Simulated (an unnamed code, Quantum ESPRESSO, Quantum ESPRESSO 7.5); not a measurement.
## Thickness dependence of honeycomb SnS

Wanted: polarisability and band edges of honeycomb SnS, layer by layer.

Method: plane-wave DFT, LDA, GBRV ultrasoft pseudopotentials (geometry by the unnamed code with PAW datasets; geometry under PBE and PBE-D3(BJ)), in Quantum ESPRESSO 7.5.

## 1. Starting point

The cell holds 2 atoms: 1 S and 1 Sn. Cell: a = 3.750 Å, b = 3.750 Å, c = 18.460 Å, α = 90.0°, β = 90.0°, γ = 120.0°. It derives from SnS. Vacuum lies along c.

This sheet is a model structure: its symmetry is held, and its stability is not tested here.

## 2. Relaxation with the unnamed code, 1 layer

A relaxation in the unnamed code fixes the structure of this slab for the runs on it.

Contents of input.yaml:

```yaml
crystal:
  lattice:
    - [3.75, 0.0, 0.0]
    - [-1.875, 3.2475952642, 0.0]
    - [0.0, 0.0, 18.46]
  atoms:
    - { symbol: S, position: [0.6666666667, 0.3333333333, 0.4604550379] }
    - { symbol: Sn, position: [0.3333333333, 0.6666666667, 0.5395449621] }
kpoints:
  mp_grid: { grid: [12, 12, 1] }
hamiltonian:
  xc: pbe
scf:
  occupations: { method: fermi_dirac, width: 0.05 }
  convergence: { dr2_threshold: 1.0e-08 }
efield:
  axis: 3
  dipole_correction: true
  ramp_position: 0.97
  ramp_width: 0.04
relax:
  f_tol: 0.01
  cell: { fix: [c, alpha, beta] }
output:
  write_potential: true
  write_density: true
  volumetric_format: npy
```

Run with:

```
> dft run input.yaml --threads 4 --pin off --max-ram 8192MiB --backend cpu --events-out ev --progress --plain --runs-dir out
```

Numbers of over 12 decimals in the logs are rounded to 6 here.

The log of the run:

```text
Warning: relax.cell: scf.convergence.dr2_threshold = 1e-8 eV is looser than the 2e-10 eV advised for a relaxation that steers and ends on the stress (1e-10 eV for each atom of the cell: 2). What an SCF threshold leaves in a stress goes as its square root, and in the free energy as the threshold itself, and one threshold admits the most on a small cell: [figures from the program's tests cut] Set scf.convergence.dr2_threshold to 2e-10 eV or tighter. The threshold is an SCF's pass mark: one that does not reach it within its budget of iterations ends unconverged, or closes short of it on a stop that the run arms, and scf.convergence.dr2_threshold's page says what that costs each kind of run
Engine: dft, x86_64-unknown-linux-gnu
Pseudopotentials: kind: paw
Pseudopotential: S, paw, valence charge 6, recommended cutoff 420 eV (normal), S.paw
Pseudopotential: Sn, paw, valence charge 14, recommended cutoff 420 eV (normal), Sn.paw
Functional definition: PBE
  parameter kappa = 0.804
  parameter beta = 0.066725
  exchange = pbe_x(kappa = kappa, mu = beta*pi^2/3)
  correlation = pbe_c(beta = beta)
Crystal: 2 atoms, lattice volume = 224.815 Å³
Basis set: ecut = 420 eV, 4393 PW (Γ), exchange–correlation on 54×54×250 points (8 copies of the dense FFT grid, shifted against one another)
Bands: 14, of which v1, the nominal top of the filled ones, is band 10 counted from 1 (9 counted from 0)
Symmetry: 6 space group operations
Space group: P3m1 (ITA 156), of the structure as read, at distance tolerance 6.1e-5 Å
k-points: 19 of 144 (time reversal used)
Non-local potential: S, projectors of the file, l = 0: 2, l = 1: 2, l = 2: 2
Non-local potential: Sn, projectors of the file, l = 0: 2, l = 1: 2, l = 2: 2, l = 3: 2
PAW form: soft (Blöchl's): semilocal exchange-correlation on the pseudo side does not see the compensation charge
PAW one-centre angular grid: S, 110 points (default); XC on 64 Gauss nodes
PAW one-centre angular grid: Sn, 590 points (default); XC on 64 Gauss nodes
Initial density: superposition of atomic densities (neutral atoms: chi_scale 0, normalization atom), corrected by the library's trained network
Initial wavefunctions: pseudopotential atomic-orbital guess
Functional: x = pbe(κ = 0.804, μ = 0.219515), c = pbe(β = 0.066725)
SCF iter   1: F=—  HF=-6926.947724 eV  |F-HF|=—  |Δ(HF+E_count)|=         —  Δρ=1.80e-3  dr2=4.12e-2  ethr=1.77e-3  p=0.109 e·Å  D=8.76e-2 V/Å  ΔV_dip=-1.62 eV  dr2_dipole=9.50e-3  V_vac-E_F(+/−)=3.85/5.47 eV  ⟨swp⟩=7.6  Hψ=1959  notcnv=0
efield: sawtooth ramp at fractional position 0.9700 (set: `efield.ramp_position`, or a place that a band, a saddle search or an elastic batch's reference lends), width 0.0400; the density the first Hamiltonian is built on has a dipole p = 0.109 e·Å; the dipole correction subtracts the counter field D = 8.76e-2 V/Å, which shifts the + side's vacuum level by -1.62 eV against the − side's; the planar-averaged density in the ramp window peaks in size at 6.8e-6 e/Å³
preconditioner: auto → none  [insulator: Δε(μ)=2.328 eV  Ē_g=9.110 eV  σ=0.050 eV  W_gap=1.00  n_scr=10 (ndim 8)  ℏωp=7.8 eV  f_vac=0.697  D(μ)=0.00/eV (n_scr^D=0)  ε∞_Penn≈1.7]
SCF iter   2: F=—  HF=-6926.981382 eV  |F-HF|=—  |Δ(HF+E_count)|=   3.37e-2  Δρ=3.93e-3  dr2=2.43e-1  ethr=2.06e-4  p=0.032 e·Å  D=2.58e-2 V/Å  ΔV_dip=-0.48 eV  dr2_dipole=4.96e-2  V_vac-E_F(+/−)=4.61/5.09 eV  ⟨swp⟩=3.2  Hψ=741  notcnv=0  recentre
SCF iter   3: F=—  HF=-6926.941722 eV  |F-HF|=—  |Δ(HF+E_count)|=   3.97e-2  Δρ=6.07e-4  dr2=2.02e-3  ethr=2.06e-4  p=0.089 e·Å  D=7.16e-2 V/Å  ΔV_dip=-1.32 eV  dr2_dipole=4.81e-4  V_vac-E_F(+/−)=4.12/5.44 eV  ⟨swp⟩=4.6  Hψ=617  notcnv=0
SCF iter   4: F=—  HF=-6926.941991 eV  |F-HF|=—  |Δ(HF+E_count)|=   2.69e-4  Δρ=2.38e-4  dr2=1.81e-4  ethr=1.01e-5  p=0.081 e·Å  D=6.49e-2 V/Å  ΔV_dip=-1.20 eV  dr2_dipole=3.12e-5  V_vac-E_F(+/−)=4.26/5.45 eV  ⟨swp⟩=2.4  Hψ=413  notcnv=0
SCF iter   5: F=—  HF=-6926.942371 eV  |F-HF|=—  |Δ(HF+E_count)|=   3.80e-4  Δρ=9.04e-5  dr2=1.76e-5  ethr=9.03e-7  p=0.078 e·Å  D=6.27e-2 V/Å  ΔV_dip=-1.16 eV  dr2_dipole=4.99e-8  V_vac-E_F(+/−)=4.31/5.46 eV  ⟨swp⟩=2.3  Hψ=425  notcnv=0
SCF iter   6: F=—  HF=-6926.942477 eV  |F-HF|=—  |Δ(HF+E_count)|=   1.06e-4  Δρ=1.59e-5  dr2=7.89e-7  ethr=8.80e-8  p=0.078 e·Å  D=6.24e-2 V/Å  ΔV_dip=-1.15 eV  dr2_dipole=1.19e-9  V_vac-E_F(+/−)=4.32/5.47 eV  ⟨swp⟩=3.7  Hψ=624  notcnv=0
SCF iter   7: F=—  HF=-6926.942472 eV  |F-HF|=—  |Δ(HF+E_count)|=   5.53e-6  Δρ=5.17e-6  dr2=9.11e-8  ethr=3.95e-9  p=0.078 e·Å  D=6.25e-2 V/Å  ΔV_dip=-1.15 eV  dr2_dipole=6.70e-9  V_vac-E_F(+/−)=4.32/5.47 eV  ⟨swp⟩=3.0  Hψ=524  notcnv=0
SCF iter   8: F=-6926.942472 eV  HF=-6926.942472 eV  |F-HF|=9.59e-9  |Δ(HF+E_count)|=   2.58e-8  Δρ=1.31e-6  dr2=9.85e-9  ethr=5.00e-11  p=0.078 e·Å  D=6.25e-2 V/Å  ΔV_dip=-1.15 eV  dr2_dipole=1.56e-9  V_vac-E_F(+/−)=4.32/5.47 eV  ⟨swp⟩=7.1  Hψ=1798  notcnv=0
SCF 1 converged in 8 iterations: F = -6926.942472 eV  dr2 = 9.85e-9
  greatest PAW one-centre occupation: 0.991 electrons in one spin orbital (limit 2), on the Sn atom at site 1 (counted from 0), in its partial waves of l = 2
relax step   1: F+E_penalty+E_count = -6926.94247169 eV  Δ(F+E_penalty+E_count) = +0.000e0 eV  max|allowed force component| = 4.848e-3 eV/Å  Δτ_max = 0.0000 Å  P = +0.030 GPa  Ω = 224.815 Å³  fix = [c, alpha, beta]  reactions: c -0.005 GPa  (8 SCF iters, accepted)
Initial density: handed on by an earlier stage of this run
Initial wavefunctions: pseudopotential atomic-orbital guess (no wavefunctions were taken with the density)
iter 1 solved again at ethr=2.07e-6 eV; its pass at ethr=3.10e-3 eV (dr2=4.14e-4 eV) is discarded
SCF iter   1: F=—  HF=-6926.942533 eV  |F-HF|=—  |Δ(HF+E_count)|=         —  Δρ=3.27e-6  dr2=2.04e-8  ethr=2.07e-6  p=0.078 e·Å  D=6.25e-2 V/Å  ΔV_dip=-1.15 eV  dr2_dipole=8.76e-10  V_vac-E_F(+/−)=4.32/5.47 eV  ⟨swp⟩=3.1  Hψ=2654  notcnv=0
efield: sawtooth ramp at fractional position 0.9700 (set: `efield.ramp_position`, or a place that a band, a saddle search or an elastic batch's reference lends), width 0.0400; the density the first Hamiltonian is built on has a dipole p = 0.078 e·Å; the dipole correction subtracts the counter field D = 6.25e-2 V/Å, which shifts the + side's vacuum level by -1.15 eV against the − side's; the planar-averaged density in the ramp window peaks in size at 5.6e-8 e/Å³
eigensolver tolerance schedule: the retry pair's looser diagonalisation over-reported the residual by 20263.25 of it (diagonalisation noise at an unbounded share of the residual, at the tolerance the schedule requests for it); recorded, not acted on — ethr = c·dr2/N_el stays at c = 1.0e-1
preconditioner: auto → none  [insulator: Δε(μ)=2.328 eV  Ē_g=9.183 eV  σ=0.050 eV  W_gap=1.00  n_scr=10 (ndim 8)  ℏωp=7.8 eV  f_vac=0.697  D(μ)=0.00/eV (n_scr^D=0)  ε∞_Penn≈1.7]
SCF iter   2: F=—  HF=-6926.942472 eV  |F-HF|=—  |Δ(HF+E_count)|=   6.12e-5  Δρ=2.57e-6  dr2=3.43e-8  ethr=1.02e-10  p=0.078 e·Å  D=6.25e-2 V/Å  ΔV_dip=-1.15 eV  dr2_dipole=4.88e-9  V_vac-E_F(+/−)=4.32/5.47 eV  ⟨swp⟩=4.0  Hψ=703  notcnv=0
SCF iter   3: F=—  HF=-6926.942472 eV  |F-HF|=—  |Δ(HF+E_count)|=   2.09e-9  Δρ=1.52e-6  dr2=1.88e-8  ethr=1.02e-10  p=0.078 e·Å  D=6.25e-2 V/Å  ΔV_dip=-1.15 eV  dr2_dipole=4.07e-9  V_vac-E_F(+/−)=4.32/5.47 eV  ⟨swp⟩=3.0  Hψ=456  notcnv=0
SCF iter   4: F=-6926.942472 eV  HF=-6926.942472 eV  |F-HF|=2.15e-9  |Δ(HF+E_count)|=   2.73e-9  Δρ=9.19e-7  dr2=1.45e-9  ethr=5.00e-11  p=0.078 e·Å  D=6.25e-2 V/Å  ΔV_dip=-1.15 eV  dr2_dipole=1.28e-10  V_vac-E_F(+/−)=4.32/5.47 eV  ⟨swp⟩=8.5  Hψ=1816  notcnv=0
SCF 2 converged in 4 iterations: F = -6926.942472 eV  dr2 = 1.45e-9
relax step   2: F+E_penalty+E_count = -6926.94247170 eV  Δ(F+E_penalty+E_count) = -7.504e-9 eV  max|allowed force component| = 4.902e-3 eV/Å  Δτ_max = 0.0000 Å  P = +0.029 GPa  Ω = 224.815 Å³  fix = [c, alpha, beta]  reactions: c -0.005 GPa  stress off target by 4.68e-2 GPa on what of the cell is left free  SCF on the basis re-selected at this cell (its energy is not comparable with the rows above)  (4 SCF iters)
basis re-selected at this cell: Δ(F+E_penalty+E_count) = -7.504e-9 eV, ΔP = -0.000 GPa vs the last step (what re-selecting the basis moved, of the pressure what is left beyond the Pulay correction that the steps carried, after the strain that the cell walked since its last selection, with what the two solves' SCF thresholds leave and, on support functions, any second-order correction that the steps lacked; it is no m [...]
SCF converged after 4 iterations
Free energy (F): -6926.942472 eV
Harris-Foulkes:  -6926.942472 eV  (|F-HF|=2.15e-9)
Internal energy: -6926.942472 eV  (E = F + TS)
E sigma→0 (E₀):  -6926.942472 eV
Fermi energy:    -2.022119 eV
Dipole field:    D = 0.062487 V/Å  (p = 0.077634 e·Å, saw-weighted, corrected)
Work function:   Φ+ = 4.3212 eV   Φ− = 5.4747 eV
Levels:          The Fermi level and band energies are counted from a zero that moves with the ramp; work functions are not
--- Per-component energies (eV) ---
  E_band       = -310.236500
  E_kinetic    = 291.137876
  E_local      = -7552.569500  (includes V_loc(G=0)·N_el)
  E_nonlocal   = -3.755313
  E_hartree    = 3747.823428
  E_xc         = -478.972939
  E_vxc        = -182.225545  (∫ρ·V_xc dr)
  E_paw        = -4735.173928  (= ΣΔE_a)
  E_vpaw       = -357.879072  (= ΣTr[D̂ρ^β])
  E_aug_tail   = 0.000001  (compensation charges beyond the density's cutoff)
  E_efield     = 0.002426  (sawtooth field / dipole correction)
  E_vefield    = -0.590772  (∫n·V_field dr)
  E_ewald      = 1804.565477
  E_smearing   = -0.000000  (= −TS)
  E_closure    = -0.000000  (closes the sum)
  Σ components = -6926.942472   (vs F -6926.942472, Δ=0.00e0)
--- Forces (eV/Å), atoms counted from 1 ---
  atom   1  S      0.00000000     0.00000000     0.00489965
  atom   2  Sn     0.00000000    -0.00000000    -0.00490408
  max |Σ_I F_I| component: 4.43e-6 eV/Å
--- Stress (GPa, compression-positive) ---
        0.046759      -0.000000       0.000000
       -0.000000       0.046759      -0.000000
       -0.000000       0.000000      -0.005062
  P = ⅓ Tr σ = 0.0295 GPa (0.295 kbar)
--- Band table (eV; the first three rows and the last of 19) ---
  k-point 0: bands = [... 6 lower, -8.7802, -3.7015, -3.7015, -3.4854, -0.4644, 2.0269, 2.2357, 2.2357]
  k-point 1: bands = [... 6 lower, -8.7506, -4.1278, -3.7875, -3.4140, -0.1433, 1.8467, 2.1519, 2.2954]
  k-point 2: bands = [... 6 lower, -8.6908, -4.9217, -4.0067, -3.3129, 0.1945, 1.3234, 2.3971, 2.4960]
  k-point 18: bands = [... 6 lower, -9.1696, -6.5123, -5.1546, -3.5916, -0.7237, 0.9861, 2.4330, 5.2477]
--- Relaxed structure (1 steps of the walk, 1 accepted, 1 SCFs on fresh bases) ---
  F+E_penalty+E_count = -6926.94247170 eV   max|allowed force component| = 4.902e-3 eV/Å   (the final SCF, on the basis selected at the relaxed cell)
  cell:  # Å, volume = 224.8148 Å³
    - [3.750000, 0.0, 0.0]
    - [-1.875000, 3.247595, 0.0]
    - [0.0, 0.0, 18.46]
  atoms:
    - { symbol: S, position: [0.666667, 0.333333, 0.4604550379] }
    - { symbol: Sn, position: [0.333333, 0.666667, 0.539545] }
```

Wall time 5 s (4 threads of AMD EPYC 7R13 (Zen 3), shared host); peak memory 0.52 GiB.

Little changed from the start: no atom moved by 0.005 Å and no cell edge by 0.1 %.

Read from the output:

```
free energy                                                      : -6926.9425 eV
Fermi energy                                                     : -2.022 eV
gap by band count                                                : 2.328 eV
symmetry operations                                              : 6
dipole along the normal                                          : 0.07763 e·Å
vacuum level at the upper face over a Fermi level inside the gap : 4.321 eV
vacuum level at the lower face over a Fermi level inside the gap : 5.475 eV
```

(Continued in part 2 of 8.)

[Logs are printed without paths, hosts, clocks, repeated set-up lines and the standing remarks that a program may print on its own settings, such as how far it seeks lower states.]

[Hosts, paths, dates, database ids (printed as entryN), source tags and the programs' standing remarks are cut or masked in the printed files.]

[Maps of the electrostatic potential energy from the unnamed code leave out the sawtooth potential of an applied field or a dipole correction, so their vacuum need not be flat; planar profiles and work functions include it.]
